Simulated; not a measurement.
Entries from a set of simulations; values are calculated unless marked as measured.

**Work function of Ru(0001): what the settings cost and change**

The cell holds 7 atoms: 7 Ru. Cell: a = 2.700 Å, b = 2.700 Å, c = 30.830 Å, α = 90.0°, β = 90.0°, γ = 60.0°. Vacuum lies along c.

| Property | Result |
| --- | --- |
| method | plane-wave DFT, PBE, built-in PAW (and 8 further levels or steps) |
| program | unnamed code |
| settings of one run | metal Ru, face 0001, setting PBE, built-in PAW (420 eV) |
| cost | 11 runs, 21 min in all on 4 threads of Arm Neoverse N1, shared host (the runs of this entry) |
| notes | The program’s warnings: xc potential rough in thin density. The ladder’s slabs use the tabulated experimental lattice constant (two decimals; a low-temperature value for the alkali metals). |
| work function, PBE, built-in PAW (420 eV) | 5.067 eV |
| work function, LDA, built-in PAW (420 eV) | 5.428 eV |
| work function, RPBE, built-in PAW (420 eV) | 4.896 eV |
| work function, r2SCAN, built-in PAW (500 eV) | 5.080 eV |
| work function, LDA, norm-conserving (1197 eV) | 5.431 eV |
| work function, PBE, all layers relaxed | 5.010 eV |
| work function, PBE with spin-orbit coupling (420 eV) | 5.067 eV |

PBE on the default files gives 5.07 eV, and the settings tried spread the value from 4.90 to 5.43 eV. At one geometry LDA lies 0.36 eV above PBE.

[Hosts, paths, dates, database ids (printed as entryN), source tags and the programs' standing remarks are cut or masked in the printed files.]

[Maps of the electrostatic potential energy from the program leave out the sawtooth potential of an applied field or a dipole correction, so their vacuum need not be flat; planar profiles and work functions include it.]
